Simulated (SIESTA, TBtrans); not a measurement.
# Transport through 13 atomic layers of ZnSe(001), Se-terminated, between Fe(100) leads (relaxed at zero bias, lead layers held), part 2 of 3

Which level of theory is enough for the transmission of 13 atomic layers of ZnSe(001), Se-terminated, between Fe(100) leads (relaxed at zero bias, lead layers held)? The current runs along the third cell vector; the first and last atoms are layers of the leads.

SIESTA 5.4.2 and TBtrans 5.4.2; PBE, numerical atomic orbitals (DZP), PseudoDojo norm-conserving files converted to PSML; other levels are named step by step (the session's first sound run).

So far. Step 3 (The electrode): SIESTA lists orbital radii in bohr. The longest on the lead's atoms, 6.58 bohr, is 3.48 Å, so two such orbitals overlap up to 6.96 Å; the nearest atoms of layers two apart are 10.11 Å apart. The projectors of the pseudopotentials let the Hamiltonian reach a little farther than the overlap. Step 4 (Self-consistent junction, 0 V, case PBE, DZP, periodic): This run is periodic; the leads' self-energies come in only at the next step.

### Step 5. Transmission at zero bias, case PBE, DZP, periodic

This step: PBE, numerical atomic orbitals (DZP), PseudoDojo norm-conserving files converted to PSML; Hamiltonian of the periodic cell between leads' self-energies (TBtrans 5.4.2).

T(E) comes from the Green function of the saved Hamiltonian with both leads attached, energy by energy.

TBT.fdf

```
TS.Voltage 0 eV
TBT.HS DEV.TSHS
%block TBT.k
  8 0 0 0.0
  0 8 0 0.0
  0 0 1 0.0
%endblock TBT.k
%block TBT.Contour.line
  from -1.02 eV to 1.02 eV
  delta 0.04 eV
  method mid-rule
%endblock TBT.Contour.line
TBT.T.Bulk true
TBT.DOS.Gf true
TBT.T.Eig 3
TBT.Elecs.Eta 0.0001 eV
%include DEV.fdf
```

Launch:

```bash
$ OMP_NUM_THREADS=1 mpirun -n 4 tbtrans TBT.fdf > periodic.tbt0.out
```

Run time: 15 min. Hardware: 4 MPI ranks of Arm Neoverse V2, shared host; peak memory 0.35 GiB.

This step gave:

```yaml
transmission_of_spin_up: 0.01810
transmission_of_spin_down: 1.04e-4
open_channels_spin_up: 4.151
open_channels_spin_down: 1.904
conductance: 0.007768 G₀
conductance_per_area: 3.76e12 S/m²
```

Each spin. Transmission against energy, zero at the Fermi level:

```csv
energy (eV),up,down
-1.000,0.00397,1.7e-5
-0.920,0.00320,3.6e-5
-0.880,0.00326,4.7e-5
-0.800,0.00288,1.4e-4
-0.720,0.00287,9.4e-4
-0.640,0.00307,2.6e-4
-0.600,0.00305,1.2e-4
-0.520,0.00343,4.2e-5
-0.440,0.00395,2.4e-5
-0.360,0.00477,2.9e-5
-0.320,0.00533,3.3e-5
-0.240,0.00659,6.3e-5
-0.160,0.00808,4.8e-5
-0.120,0.00890,8.2e-5
-0.040,0.0110,7.6e-5
0.000,0.0181,1.0e-4
0.040,0.0192,1.6e-4
0.120,0.0140,3.3e-4
0.160,0.0168,4.6e-4
0.240,0.0160,0.00115
0.320,0.0182,0.00370
0.360,0.0194,0.00778
0.440,0.0226,0.0444
0.520,0.0281,0.0414
0.600,0.0379,0.0270
0.640,0.0447,0.0114
0.720,0.0606,2.1e-4
0.800,0.0742,8.9e-4
0.880,0.0806,0.00682
0.920,0.0817,0.00128
1.000,0.0827,0.00203
```

At the mean Fermi level; k in fractions of b1, b2. Transmission by k, spin up:

```
    k1     k2   weight        t
-0.375      0  0.03125  7.77e-4
 -0.25      0  0.03125  4.37e-4
-0.125      0  0.03125  0.01334
     0      0  0.01562   0.7331
   0.5      0  0.01562  7.19e-4
-0.375  0.125  0.03125  4.36e-5
 -0.25  0.125  0.03125  3.28e-5
-0.125  0.125  0.03125  7.67e-5
     0  0.125  0.03125  0.01449
 0.125  0.125  0.03125  7.67e-5
  0.25  0.125  0.03125  3.28e-5
 0.375  0.125  0.03125  4.36e-5
   0.5  0.125  0.03125  3.63e-5
-0.375   0.25  0.03125  1.81e-7
 -0.25   0.25  0.03125  1.88e-8
-0.125   0.25  0.03125  3.25e-5
     0   0.25  0.03125  4.35e-4
 0.125   0.25  0.03125  3.25e-5
  0.25   0.25  0.03125  1.88e-8
 0.375   0.25  0.03125  1.81e-7
   0.5   0.25  0.03125  9.02e-8
-0.375  0.375  0.03125  1.45e-6
 -0.25  0.375  0.03125  1.79e-7
-0.125  0.375  0.03125  4.36e-5
     0  0.375  0.03125  7.52e-4
 0.125  0.375  0.03125  4.36e-5
  0.25  0.375  0.03125  1.79e-7
 0.375  0.375  0.03125  1.45e-6
   0.5  0.375  0.03125  1.17e-6
-0.375    0.5  0.03125  1.18e-6
 -0.25    0.5  0.03125  9.45e-8
-0.125    0.5  0.03125  3.70e-5
     0    0.5  0.01562  7.34e-4
   0.5    0.5  0.01562   0.3621
```

Mulliken DOS an atom, spin up over height of the atomic layer and energy from the Fermi level.

Ten even steps from '_' (0.00 states/eV) to '@' (2.49 states/eV), each cell a mean:
```
____________________________________
____________________________________
____________________________________
____________________________________
____________________________________
____________________________________
____________________________________
____________________________________
__________________________________..
..______________________________....
::______________________________..::
::..____________________________::--
::______________________________::--
::..__________________________..::--
--..__________________________..::--
--..__________________________..::--
--..__________________________..----
--..__________________________..----
==..__________________________..----
==..__________________________..==--
++::__________________________::++##
%%::..______________________..::%%@@
```
Columns: height of the atomic layer (Å) from 9.17 to 34.2 (not evenly spaced); rows upwards: energy from the Fermi level (eV) from -1 to 1.

At the mean Fermi level; k in fractions of b1, b2. Transmission by k, spin down:

| k1 | k2 | weight | t |
| --- | --- | --- | --- |
| -0.375 | 0 | 0.03125 | 3.39e-5 |
| -0.25 | 0 | 0.03125 | 6.43e-6 |
| -0.125 | 0 | 0.03125 | 0.001554 |
| 0 | 0 | 0.01562 | 2.00e-6 |
| 0.5 | 0 | 0.01562 | 3.50e-5 |
| -0.375 | 0.125 | 0.03125 | 1.08e-5 |
| -0.25 | 0.125 | 0.03125 | 1.46e-6 |
| -0.125 | 0.125 | 0.03125 | 3.75e-10 |
| 0 | 0.125 | 0.03125 | 0.001526 |
| 0.125 | 0.125 | 0.03125 | 3.75e-10 |
| 0.25 | 0.125 | 0.03125 | 1.46e-6 |
| 0.375 | 0.125 | 0.03125 | 1.08e-5 |
| 0.5 | 0.125 | 0.03125 | 1.93e-6 |
| -0.375 | 0.25 | 0.03125 | 1.39e-7 |
| -0.25 | 0.25 | 0.03125 | 4.86e-10 |
| -0.125 | 0.25 | 0.03125 | 1.60e-6 |
| 0 | 0.25 | 0.03125 | 5.81e-6 |
| 0.125 | 0.25 | 0.03125 | 1.60e-6 |
| 0.25 | 0.25 | 0.03125 | 4.86e-10 |
| 0.375 | 0.25 | 0.03125 | 1.39e-7 |
| 0.5 | 0.25 | 0.03125 | 3.73e-7 |
| -0.375 | 0.375 | 0.03125 | 3.30e-6 |
| -0.25 | 0.375 | 0.03125 | 1.15e-7 |
| -0.125 | 0.375 | 0.03125 | 1.10e-5 |
| 0 | 0.375 | 0.03125 | 3.05e-5 |
| 0.125 | 0.375 | 0.03125 | 1.10e-5 |
| 0.25 | 0.375 | 0.03125 | 1.15e-7 |
| 0.375 | 0.375 | 0.03125 | 3.30e-6 |
| 0.5 | 0.375 | 0.03125 | 2.46e-5 |
| -0.375 | 0.5 | 0.03125 | 2.95e-5 |
| -0.25 | 0.5 | 0.03125 | 3.80e-7 |
| -0.125 | 0.5 | 0.03125 | 1.72e-6 |
| 0 | 0.5 | 0.01562 | 3.41e-5 |
| 0.5 | 0.5 | 0.01562 | 2.74e-5 |

Mulliken DOS an atom, spin down over height of the atomic layer and energy from the Fermi level.

log10 of the mean of each cell in states/eV. Values, 12 rows by 16 columns:
```
-0.4 -0.3 -1.3 -1.4 -1.8 -2.0 -1.9 -2.1 -1.9 -2.0 -1.8 -1.4 -1.3 -0.4 -0.3 -0.3
-0.6 -0.4 -1.5 -1.8 -2.2 -2.4 -2.3 -2.5 -2.3 -2.4 -2.2 -1.8 -1.5 -0.4 -0.6 -0.4
-0.7 -0.3 -1.1 -1.3 -1.7 -1.8 -2.0 -2.0 -2.0 -1.8 -1.7 -1.3 -1.1 -0.4 -0.6 -0.5
-0.7 -0.2 -1.0 -1.1 -1.5 -1.6 -1.7 -1.7 -1.7 -1.6 -1.5 -1.3 -1.1 -0.3 -0.6 -0.6
-0.6 -0.2 -1.1 -1.6 -2.0 -2.3 -2.5 -2.6 -2.5 -2.3 -2.0 -1.6 -1.1 -0.2 -0.4 -0.8
-0.3  0.0 -1.0 -1.4 -1.9 -2.3 -2.7 -2.8 -2.7 -2.3 -1.9 -1.5 -1.0  0.0 -0.3 -0.6
-0.2 -0.2 -1.3 -1.7 -2.1 -2.6 -3.0 -3.1 -3.1 -2.7 -2.2 -1.8 -1.3 -0.2 -0.2 -0.5
-0.3 -0.3 -1.2 -1.7 -2.1 -2.6 -3.0 -3.1 -3.0 -2.6 -2.2 -1.7 -1.2 -0.4 -0.2 -0.3
-0.2 -0.4 -1.3 -1.8 -2.1 -2.7 -3.1 -3.2 -3.2 -2.7 -2.2 -1.8 -1.4 -0.4 -0.2 -0.2
-0.1 -0.2 -1.1 -1.6 -1.9 -2.4 -2.8 -2.9 -2.9 -2.4 -2.0 -1.6 -1.2 -0.2 -0.1  0.0
 0.0 -0.1 -0.8 -1.3 -1.5 -2.0 -2.3 -2.3 -2.4 -2.0 -1.6 -1.3 -0.9 -0.1  0.0  0.0
 0.0 -0.1 -1.2 -1.9 -2.2 -2.8 -3.2 -3.2 -3.3 -2.8 -2.2 -1.9 -1.3 -0.2  0.0  0.1
```
Columns: height of the atomic layer (Å) from 9.17 to 34.2 (not evenly spaced); rows upwards: energy from the Fermi level (eV) from -1 to 1.

Each spin. The open channels of the lead by energy, zero at the Fermi level:

```csv
energy (eV),up,down
-1.000,5.86,4.54
-0.960,5.59,4.29
-0.880,5.58,5.72
-0.840,5.21,5.47
-0.800,5.20,5.10
-0.720,4.96,5.23
-0.680,5.02,5.54
-0.640,5.02,5.47
-0.560,4.71,4.66
-0.520,4.71,3.98
-0.440,4.46,3.67
-0.400,4.28,3.73
-0.360,4.28,3.36
-0.280,4.71,2.92
-0.240,4.59,2.40
-0.200,4.46,2.40
-0.120,4.34,2.03
-0.080,4.28,2.03
-0.040,3.96,1.90
0.000,4.15,1.90
0.040,4.03,1.84
0.080,3.65,1.78
0.120,3.17,1.78
0.200,2.48,1.47
0.240,2.23,1.34
0.280,2.17,1.34
0.360,2.02,1.47
0.400,1.95,1.65
0.440,1.95,1.66
0.520,2.17,1.81
0.560,2.17,1.98
0.640,2.17,2.31
0.680,2.17,2.31
0.720,2.17,2.31
0.800,2.17,2.56
0.840,2.17,2.56
0.880,2.17,2.81
0.960,2.17,3.31
1.000,2.17,3.99
```

Each spin; device region. Density of states against energy, zero at the Fermi level; read off at these points; values in states/eV:

```
energy (eV)    up  down
     -1.000  20.0  9.29
     -0.960  14.3  10.9
     -0.880  10.8  10.3
     -0.840  9.12  10.1
     -0.800  8.46  9.99
     -0.720  8.25  11.2
     -0.680  8.81  10.1
     -0.640  7.98  9.42
     -0.560  7.48  7.54
     -0.520  7.57  7.74
     -0.440  6.46  5.75
     -0.400  6.31  6.09
     -0.360  6.37  5.99
     -0.280  6.81  5.91
     -0.240  5.97  5.65
     -0.200  5.82  6.03
     -0.120  5.07  8.63
     -0.080  4.97  5.79
     -0.040  4.54  4.95
      0.000  6.96  5.78
      0.040  4.31  5.58
      0.080  3.45  8.89
      0.120  2.86  8.42
      0.200  2.12  4.45
      0.240  1.92  2.94
      0.280  1.85  8.39
      0.360  1.79  3.21
      0.400  1.74  2.90
      0.440  1.72  6.58
      0.520  1.83  4.48
      0.560  1.86  3.27
      0.640  1.73  5.09
      0.680  1.74  3.67
      0.720  1.75  3.47
      0.800  1.77  3.89
      0.840  1.78  4.37
      0.880  1.81  4.30
      0.960  1.95  5.90
      1.000  2.07  6.91
```

The eigenchannel transmission by energy, zero at the Fermi level:

```
energy (eV)  channel 1 up  channel 2 up  channel 1 down
     -1.000       0.00391        6.2e-5          1.6e-5
     -0.920       0.00317        2.9e-5          3.5e-5
     -0.880       0.00323        3.0e-5          4.6e-5
     -0.800       0.00285        2.5e-5          1.4e-4
     -0.720       0.00286        1.6e-5          9.4e-4
     -0.640       0.00305        1.2e-5          2.6e-4
     -0.600       0.00304        1.1e-5          1.2e-4
     -0.520       0.00341        1.2e-5          4.1e-5
     -0.440       0.00394        1.5e-5          2.3e-5
     -0.360       0.00475        1.4e-5          2.8e-5
     -0.320       0.00532        1.2e-5          3.1e-5
     -0.240       0.00658        1.2e-5          6.3e-5
     -0.160       0.00807        1.4e-5          4.6e-5
     -0.120       0.00889        1.5e-5          8.1e-5
     -0.040        0.0110        1.9e-5          7.5e-5
      0.000        0.0181        2.1e-5          1.0e-4
      0.040        0.0192        2.2e-5          1.6e-4
      0.120        0.0140        2.5e-5          3.3e-4
      0.160        0.0168        2.7e-5          4.6e-4
      0.240        0.0160        3.1e-5         0.00115
      0.320        0.0182        3.8e-5         0.00370
      0.360        0.0193        4.3e-5         0.00778
      0.440        0.0225        5.3e-5          0.0444
      0.520        0.0281        6.8e-5          0.0414
      0.600        0.0378        8.9e-5          0.0270
      0.640        0.0446        1.0e-4          0.0114
      0.720        0.0605        1.4e-4          2.1e-4
      0.800        0.0740        1.9e-4          8.9e-4
      0.880        0.0804        2.8e-4         0.00682
      0.920        0.0814        3.4e-4         0.00128
      1.000        0.0822        5.1e-4         0.00202
```

The conductance is 0.00777 G0. That is a thermal mean; T at the Fermi level itself gives 0.00910 G0, and T(E) is not smooth near it. At the Fermi level one eigenchannel carries it, with T = 0.018 (means over the transverse mesh). A single transverse k-point gives 63 % of T at the Fermi level, so the value hangs on the mesh. By hand: With G0 = 2e²/h = 77.48 µS, G = 0.00777 × 77.48 µS = 0.602 µS, a resistance of 1.66 MΩ a cell. Per area that is a resistance of 0.266 Ω µm². The largest transmission for spin up lies at normal incidence, 0.73. The largest transmission for spin down lies at k = (-0.12, 0.00), 0.0016.

[end of part 2 of 3]

[Logs are printed without paths, hosts, clocks, repeated set-up lines and the standing remarks that a program may print on its own settings, such as how far it seeks lower states.]

[Hosts, paths, dates, database ids (printed as entryN), source tags and the programs' standing remarks are cut or masked in the printed files.]
